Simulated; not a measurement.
# Grüneisen parameters and expansion of SnTe (Fm-3m)

Wanted: mode Grüneisen parameters of SnTe and a free-energy fit over volumes.

Calculated with an electronic-structure code; DFT PBEsol, scalar-relativistic, plane waves, PAW; PAW set soft_1.

This is a report of a sequence of runs, with most program output left out.

The database entry behind the starting cell differs from later determinations by our own check (about 0.3 % short), so it need not match the best structure at ambient conditions.

In doubt: the program warns that the response may not be converged on this k-mesh (step 5), which bears on dielectric and field responses.

## 1. The structure

The structure is cubic, space group Fm-3m (No. 225). The conventional cell has a = 6.302 Å, b = 6.302 Å, c = 6.302 Å, α = 90.00°, β = 90.00°, γ = 90.00°. Nearest to Sn lie 6 Te at 3.15 Å. Te has 6 Sn at 3.15 Å nearest. Farther neighbours and most contacts between anions are not listed.

## 2. A first coarse run

A cheap single point shows whether the cell is a metal or an insulator and how far it is from rest; that sets the k-mesh and the occupations of what follows.

input.yaml reads:

```yaml
crystal:
  lattice:
    - [0.0, 3.15085, 3.15085]
    - [3.15085, 0.0, 3.15085]
    - [3.15085, 3.15085, 0.0]
  atoms:
    - { symbol: Sn, position: [0.0, 0.0, 0.0] }
    - { symbol: Te, position: [0.5, 0.5, 0.5] }
kpoints:
  mp_grid: { grid: [6, 6, 6] }
hamiltonian:
  xc: pbesol
  pseudopotentials: { kind: paw, paw: { folder: soft_1 }, xc_functional: pbe }
scf:
  occupations: { method: gaussian, width: 0.1 }
  lower_state_search: "off"
output:
  forces: true
  stress: true
  eigenvalues: true
```

Run with:

```sh
> dft run input.yaml --threads 8 --pin off --max-ram 16384MiB --backend cpu --events-out ev --progress --plain --runs-dir out
```

Wall time 0.38 s (8 threads of Arm Neoverse V2, shared host); peak memory 0.35 GiB; 1.6 s of CPU time.

This step gave:

```
pressure          : -0.3259 GPa
volume per atom   : 31.28 Å³/atom
gap on the k-mesh : 0.1415 eV
```

The start is under -0.33 GPa at this level and looks like an insulator or semiconductor on this mesh.

## 3. Finding the static equilibrium

The vibrations must be taken about the equilibrium of this functional, not about the starting cell, so the structure is relaxed.

input.yaml, the sections that differ from step 2:

```yaml
kpoints:
  mp_grid: { grid: [10, 10, 10] }
scf:
  occupations: { method: gaussian, width: 0.01 }
  lower_state_search: "off"
output:
  forces: true
  stress: true
  eigenvalues: true
  write_density: true
  write_potential: true
  elf: true
  volumetric_format: npy
relax:
  adjacent_minimum: "off"
  f_tol: 0.005
  max_steps: 80
  cell: { stress_tol: 0.05 }
# crystal, hamiltonian: as in step 2
```

The job ended after 2.4 s (8 threads; peak memory 0.42 GiB; 15 s of CPU time).

Step by step:

```
step  energy less that of the first step (eV)  largest force component (eV/Å)  pressure (GPa)  volume (Å³)
   1                                   0.0000                          0.0000           -0.30        62.56
   2                                  -0.0004                          0.0000            0.11        62.02
   3                                  -0.0004                          0.0000            0.00        62.16
  4*                                  -0.0004                          0.0000            0.00        62.16
```

Relaxation steps marked * repeat the geometry before them on a plane-wave basis chosen anew for their cell, so energy and pressure can jump there.

The run keeps the 48 symmetry operations that it works with, so distortions that break them were not tested.

```
conventional cell, symmetrised  before  after  change
                         a (Å)   6.302  6.288  -0.2 %
                         b (Å)   6.302  6.288  -0.2 %
                         c (Å)   6.302  6.288  -0.2 %
              volume (Å³/atom)   31.28  31.08  -0.6 %
```

The relaxed structure:

```cif
data_structure
_symmetry_space_group_name_H-M 'P 1'
_symmetry_Int_Tables_number 1
_cell_length_a 4.4465
_cell_length_b 4.4465
_cell_length_c 4.4465
_cell_angle_alpha 60.000
_cell_angle_beta 60.000
_cell_angle_gamma 60.000
_cell_volume 62.16
loop_
_atom_site_label
_atom_site_type_symbol
_atom_site_fract_x
_atom_site_fract_y
_atom_site_fract_z
_atom_site_occupancy
Sn1 Sn 0.00000 0.00000 0.00000 1
Te2 Te 0.50000 0.50000 0.50000 1
```

Numbers from this step:

```
pressure          : -0.001297 GPa
gap on the k-mesh : 0.1604 eV
volume per atom   : 31.08 Å³/atom
```

ELF in the ac plane of the conventional cell at fractional y = 0.000, with atoms of Sn and Te within 0.2 Å of it. It is the smooth field of the valence electrons, not physical close to the nuclei.

Values, 9 rows by 16 columns, each cell a mean:
```
0.09 0.20 0.32 0.34 0.48 0.58 0.40 0.20 0.16 0.31 0.53 0.57 0.37 0.33 0.26 0.12
0.35 0.33 0.27 0.18 0.23 0.44 0.55 0.56 0.56 0.56 0.51 0.31 0.17 0.23 0.31 0.34
0.55 0.53 0.42 0.22 0.13 0.20 0.32 0.38 0.39 0.35 0.26 0.14 0.16 0.34 0.50 0.55
0.27 0.39 0.56 0.53 0.33 0.32 0.30 0.20 0.17 0.25 0.32 0.31 0.43 0.59 0.48 0.31
0.05 0.19 0.48 0.59 0.41 0.33 0.21 0.03 0.01 0.11 0.31 0.36 0.53 0.57 0.32 0.08
0.39 0.48 0.58 0.48 0.28 0.29 0.31 0.26 0.24 0.30 0.32 0.27 0.37 0.57 0.53 0.41
0.51 0.47 0.34 0.16 0.11 0.21 0.35 0.43 0.44 0.40 0.28 0.14 0.12 0.26 0.42 0.50
0.30 0.32 0.29 0.22 0.29 0.52 0.57 0.52 0.50 0.54 0.56 0.39 0.22 0.26 0.32 0.31
0.04 0.14 0.31 0.35 0.51 0.58 0.35 0.12 0.09 0.24 0.50 0.58 0.40 0.33 0.23 0.06
```
Columns run along a (6.3 Å), rows up along c (6.3 Å), edges of the conventional cell, whose origin can differ from the input's. Atoms in or near the plane, at fractional coordinates: Sn at (0.00, 0.00), Sn at (0.50, 0.50), Te at (0.50, 0.00), Te at (0.00, 0.50).

Valence density in the ac plane of the conventional cell at fractional y = 0.000, with atoms of Sn and Te within 0.2 Å of it. It is the smooth field of the valence electrons, not physical close to the nuclei.

Ten even steps from '_' (0 e/Å³) to '@' (16 e/Å³), each cell a mean:
```
++::__________--##++..________..==
..______________::..____________..
__________________________________
__________________________________
__________________________________
__________________________________
..______________....____________..
##--__________::++==..________..++
@@==__________--##++..________::##
==..__________..--::____________--
__________________________________
__________________________________
__________________________________
__________________________________
__________________________________
--..__________..==--____________::
**--__________==@@##..________..++
```
Columns run along a (6.3 Å), rows up along c (6.3 Å), edges of the conventional cell, whose origin can differ from the input's. Atoms in or near the plane, at fractional coordinates: Sn at (0.00, 0.00), Sn at (0.50, 0.50), Te at (0.50, 0.00), Te at (0.00, 0.50).

Electrostatic potential energy in the ac plane of the conventional cell at fractional y = 0.000, with atoms of Sn and Te within 0.2 Å of it. With pseudopotentials it is smooth inside the atoms' cores, unlike the true potential.

Ten even steps from '_' (-21 eV) to '@' (20 eV), each cell a mean:
```
%%::..**##**__::%%**__==##**--__**
..__==**##**--______..++####++..__
--==**######**==----++########++--
**######%%%%####**######%%%%####**
**####%%%%######**######%%%%######
--++**######**++--==**########++==
____==####**==__..__::**####++..__
%%::..**##**..--%%**__==####--__**
@@==__++##++__++@@%%..--****--__%%
==__::**##**::..++--__++####==__::
__::++######++::__..==**####**--__
++**####%%####**++****####%%##****
######%%%%%%############%%%%######
++**####%%####**++**####%%####****
..::++######++::__..==**####**==..
==__::**##**::__==::__++####==__::
@@==..++##++__==@@%%__--****--..%%
```
Columns run along a (6.3 Å; values clipped at the 3rd and 97th percentile), rows up along c (6.3 Å), edges of the conventional cell, whose origin can differ from the input's. Atoms in or near the plane, at fractional coordinates: Sn at (0.00, 0.00), Sn at (0.50, 0.50), Te at (0.50, 0.00), Te at (0.00, 0.50).

## 4. Tight relaxation

The relaxation is repeated with tighter thresholds on force and stress, since phonons are sensitive to what is left; a change of mesh or smearing in the input moves the cell too.

input.yaml, the sections that differ from step 3:

```yaml
crystal:
  lattice:
    - [0.0, 3.1441310458, 3.1441310458]
    - [3.1441310458, 0.0, 3.1441310458]
    - [3.1441310458, 3.1441310458, 0.0]
  atoms:
    - { symbol: Sn, position: [0.0, 0.0, 0.0] }
    - { symbol: Te, position: [0.5, 0.5, 0.5] }
kpoints:
  mp_grid: { grid: [12, 12, 12] }
relax:
  adjacent_minimum: "off"
  f_tol: 0.001
  max_steps: 60
  cell: { stress_tol: 0.01 }
# hamiltonian, scf, output: as in step 3
```

Wall time 1.9 s (8 threads); peak memory 0.45 GiB.

Little changed from the start: no atom moved by 0.005 Å and no cell edge by 0.1 %.

This step gave:

```
pressure          : 0.006331 GPa
gap on the k-mesh : 0.1605 eV
```

Valence density in the ac plane of the conventional cell at fractional y = 0.000, with atoms of Sn and Te within 0.2 Å of it. It is the smooth field of the valence electrons, not physical close to the nuclei.

Ten even steps from '_' (0 e/Å³) to '@' (16 e/Å³), each cell a mean:
```
++::__________--##++..________..==
..______________::..____________..
__________________________________
__________________________________
__________________________________
__________________________________
..______________....____________..
##--__________::++==..________..++
@@==__________--##++..________::##
==..__________..--::____________--
__________________________________
__________________________________
__________________________________
__________________________________
__________________________________
--..__________..==--____________::
**--__________==@@##..________..++
```
Columns run along a (6.3 Å), rows up along c (6.3 Å), edges of the conventional cell, whose origin can differ from the input's. Atoms in or near the plane, at fractional coordinates: Sn at (0.00, 0.00), Sn at (0.50, 0.50), Te at (0.50, 0.00), Te at (0.00, 0.50).

Electrostatic potential energy in the ac plane of the conventional cell at fractional y = 0.000, with atoms of Sn and Te within 0.2 Å of it. With pseudopotentials it is smooth inside the atoms' cores, unlike the true potential.

Ten even steps from '0' (-21 eV) to '9' (20 eV), each cell a mean:
```
82167602860476306
10467630001577510
34677764335777753
67778877677788776
67788777677788777
35677765346777754
00477640102677510
82167613860477306
94057505981366308
40267621530577402
02577752014677630
56778776566778766
77788877777788777
56778776567787766
12577752014677641
40267620420577402
94157504980366318
```
Columns run along a (6.3 Å; values clipped at the 3rd and 97th percentile), rows up along c (6.3 Å), edges of the conventional cell, whose origin can differ from the input's. Atoms in or near the plane, at fractional coordinates: Sn at (0.00, 0.00), Sn at (0.50, 0.50), Te at (0.50, 0.00), Te at (0.00, 0.50).

ELF in the ac plane of the conventional cell at fractional y = 0.000, with atoms of Sn and Te within 0.2 Å of it. It is the smooth field of the valence electrons, not physical close to the nuclei.

Ten even steps from '_' (0.00) to '@' (0.60), each cell a mean:
```
__..==++##@@##--__..++@@@@**++--__
::==++++**@@%%**==++##@@##++++==--
++++==----##@@@@%%@@@@%%++--==++++
**++==::..--**%%@@@@%%++::..--++**
@@%%**--..::==++****++--..::++##@@
@@@@@@##----==++++++++==--++%%@@@@
==**@@@@++++++==----++++++%%@@##++
..--##@@##++==..____--++**@@@@++..
__::##@@##++==..____--++**@@%%==__
::==%%@@**++++::....==++++%%@@**--
##%%@@%%====++++====++====**@@%%##
@@@@%%++::::==++++++++--::--##@@@@
####==::..::==**####++--....--**##
++++==::::++%%@@@@@@@@##--::--++++
==++++====%%@@%%####@@@@**====++==
..--++++##@@%%==::--**@@%%++++==..
__..==++##@@##::__..==@@@@**++::__
```
Columns run along a (6.3 Å), rows up along c (6.3 Å), edges of the conventional cell, whose origin can differ from the input's. Atoms in or near the plane, at fractional coordinates: Sn at (0.00, 0.00), Sn at (0.50, 0.50), Te at (0.50, 0.00), Te at (0.00, 0.50).

The residual pressure is 0.0063 GPa, small enough for phonons.

## 5. Phonons, occupations Gaussian, smearing width 0.01 eV

The same q-mesh and k-mesh are kept at every volume, so that much of their error can cancel in the differences.

input.yaml, the sections that differ from step 4:

```yaml
output:
  eigenvalues: true
phonons:
  method: dfpt
  qmesh: [4, 4, 4]
  temperatures: { t_max: 1000, t_step: 50 }
  qpath:
    path:
      - [[0.0, 0.0, 0.0], [0.5, 0.0, 0.5], [0.625, 0.25, 0.625]]
      - [[0.375, 0.375, 0.75], [0.0, 0.0, 0.0], [0.5, 0.5, 0.5], [0.5, 0.25, 0.75], [0.5, 0.0, 0.5]]
    npoints: 10
# crystal, kpoints, hamiltonian, scf: as in step 4
# relax: removed
```

The job ended after 4 min (8 threads; peak memory 4.5 GiB).

This step gave:

| Item | Value |
| --- | --- |
| Γ frequencies | 0, 0, 0, 27.41, 27.41, 27.41 cm⁻¹ (negative: imaginary) |
| lowest frequency on the path | 0 cm⁻¹ |
| zero-point energy | 0.02958 eV/cell |
| point group | m-3m |
| highest frequency | 136.2 cm⁻¹ |
| Debye temperature from the second moment | 155 K |

LO-TO term included. The phonon branches at the labelled points (cm⁻¹):

```
    point  branch 1  branch 2  branch 3  branch 4  branch 5  branch 6
        Γ         0         0         0        27        27       101
  halfway        29        29        73        73        90       105
        X        33        33        45        78        78        79
  halfway        39        46        48        80        83        91
        U        51        52        66        79        92       112
jump to K        51        52        66        79        92       112
  halfway        35        65        82        86       101       126
        Γ         0         0         0        27        27       101
  halfway        50        50        66        99        99       133
        L        79        79       100       100       107       123
  halfway        58        63        85        94       104       117
        W        44        44        82        82        90        99
  halfway        40        48        58        80        83        98
        X        33        33        45        78        78        79
```

Tetrahedra on 20 20 20, mean over bins of 2 cm⁻¹. The phonon density of states by wavenumber; read off at these points:

wavenumber (cm⁻¹), phonon density of states (1/cm⁻¹/cell) and a bar:
```
      1.0      0.000 
      5.0      0.000 
     11.0      0.000 
     15.0      0.001 
     19.0      0.002 #
     25.0      0.006 #
     29.0      0.011 ###
     33.0      0.018 ####
     39.0      0.042 ###########
     43.0      0.058 ###############
     47.0      0.077 ###################
     49.0      0.086 ######################
     53.0      0.064 ################
     57.0      0.051 #############
     61.0      0.047 ############
     67.0      0.047 ############
     71.0      0.050 #############
     77.0      0.068 #################
     81.0      0.119 ##############################
     85.0      0.102 ##########################
     91.0      0.081 ####################
     95.0      0.091 #######################
     99.0      0.105 ###########################
    101.0      0.118 ##############################
    105.0      0.066 #################
    109.0      0.026 #######
    113.0      0.038 ##########
    119.0      0.034 ########
    123.0      0.035 #########
    127.0      0.023 ######
    133.0      0.007 ##
    137.0      0.000
```

Harmonic. Thermo, by row:

```
T (K)  F_vib (meV/atom)  S (J/mol-atom/K)  C_V (J/mol-atom/K)
    0             14.79                 0                   0
   50             12.86             10.83               16.34
  100              3.48             24.49               22.21
  150            -11.77             33.83               23.67
  200            -31.17             40.72               24.21
  250            -53.73             46.15               24.47
  300            -78.84             50.63               24.61
  350            -106.1             54.43                24.7
  400            -135.2             57.73               24.76
  450            -165.8             60.65                24.8
  500              -198             63.26               24.82
  550            -231.4             65.63               24.84
  600              -266             67.79               24.86
  650            -301.6             69.78               24.87
  700            -338.3             71.63               24.88
  750            -375.8             73.34               24.89
  800            -414.2             74.95               24.89
  850            -453.5             76.46                24.9
  900            -493.5             77.88               24.91
  950            -534.2             79.23               24.91
 1000            -575.6             80.51               24.91
```

The modes has structure finer than the step of the table below, so its rows give means over 5 cm⁻¹, whole bins alone (the curve runs from -10 to 150 cm⁻¹). Peaks (cm⁻¹: height): Sn 49.5: 0.0570, 80.8: 0.0393, 115.0: 0.0254; Te 81.8: 0.0678, 99.9: 0.0885.

Phonopy on the run's constants, 15x15x15 mesh, Gaussian sigma 2.0 cm⁻¹. The modes by wavenumber; means over each step; values in 1/cm⁻¹/cell:

```
wavenumber (cm⁻¹)       Sn       Te
               -5   8.3e-6   8.7e-6
                0   6.6e-5   7.0e-5
                5   1.0e-5   9.8e-6
               10   1.5e-4   9.9e-5
               15   8.4e-4   5.6e-4
               20  0.00154   1.0e-3
               25  0.00445  0.00257
               30  0.00845  0.00477
               35   0.0168  0.00894
               40   0.0306   0.0159
               45   0.0459   0.0216
               50   0.0541   0.0217
               55   0.0404   0.0170
               60   0.0333   0.0153
               65   0.0311   0.0148
               70   0.0333   0.0162
               75   0.0375   0.0289
               80   0.0390   0.0582
               85   0.0359   0.0626
               90   0.0272   0.0555
               95   0.0226   0.0679
              100   0.0205   0.0840
              105   0.0186   0.0503
              110   0.0195   0.0137
              115   0.0243   0.0118
              120   0.0233   0.0107
              125   0.0188  0.00898
              130  0.00875  0.00517
              135  0.00269  0.00168
              140   1.5e-4   9.4e-5
              145        0        0
```

Born charge (rows field, columns displacement) (e), principal values of the symmetric part by kind of site:

```
atom  atoms with these values    low  middle   high   mean
 Sn1                        1   8.27    8.27   8.27   8.27
 Te2                        1  -8.27   -8.27  -8.27  -8.27
```

In full for Te2:

```
-8.27  0.00  0.00
 0.00 -8.27  0.00
 0.00  0.00 -8.27
```

ε∞:

```
93.70  0.00  0.00
 0.00 93.70  0.00
 0.00  0.00 93.70
```

No LO-TO term. Modes at Γ, with each element's share of the kinetic energy:

```
mode  frequency (cm⁻¹)  symmetry  Sn %  Te %
   1               0.0       T1u    48    52
   2               0.0       T1u    48    52
   3               0.0       T1u    48    52
   4              27.4       T1u    52    48
   5              27.4       T1u    52    48
   6              27.4       T1u    52    48
```

Displacements in mode 4 (27.4 cm⁻¹), the largest set to 1:
```
Sn1 -0.23 -0.22  1.00
Te2  0.21  0.21 -0.93
```

No mode is imaginary beyond numerical noise at the solved wavevectors.

## 6. A cell at another volume, V/V0 1.015

Symmetry fixes every atom, so a single point at the scaled cell gives the energy and pressure of this member.

input.yaml, the sections that differ from step 5:

```yaml
crystal:
  lattice:
    - [0.0, 3.1597737463, 3.1597737463]
    - [3.1597737463, 0.0, 3.1597737463]
    - [3.1597737463, 3.1597737463, 0.0]
  atoms:
    - { symbol: Sn, position: [0.0, 0.0, 0.0] }
    - { symbol: Te, position: [0.5, 0.5, 0.5] }
output:
  forces: true
  stress: true
  eigenvalues: true
# kpoints, hamiltonian, scf: as in step 5
# phonons: removed
```

Wall time 0.83 s (8 threads); peak memory 0.43 GiB.

Numbers from this step:

- pressure: -0.6750 GPa
- gap on the k-mesh: 0.1165 eV
- volume per atom: 31.55 Å³/atom

The run ends at a pressure of -0.68 GPa.

(Part 1 of 2 ends here.)

[Logs are printed without paths, hosts, clocks, repeated set-up lines and the standing remarks that a program may print on its own settings, such as how far it seeks lower states.]

[Hosts, paths, dates, database ids (printed as entryN), source tags and the programs' standing remarks are cut or masked in the printed files.]

[A step with changed settings may run another functional than the one named; its input shows which.]

[Of the runs on displaced cells, only some may be shown.]
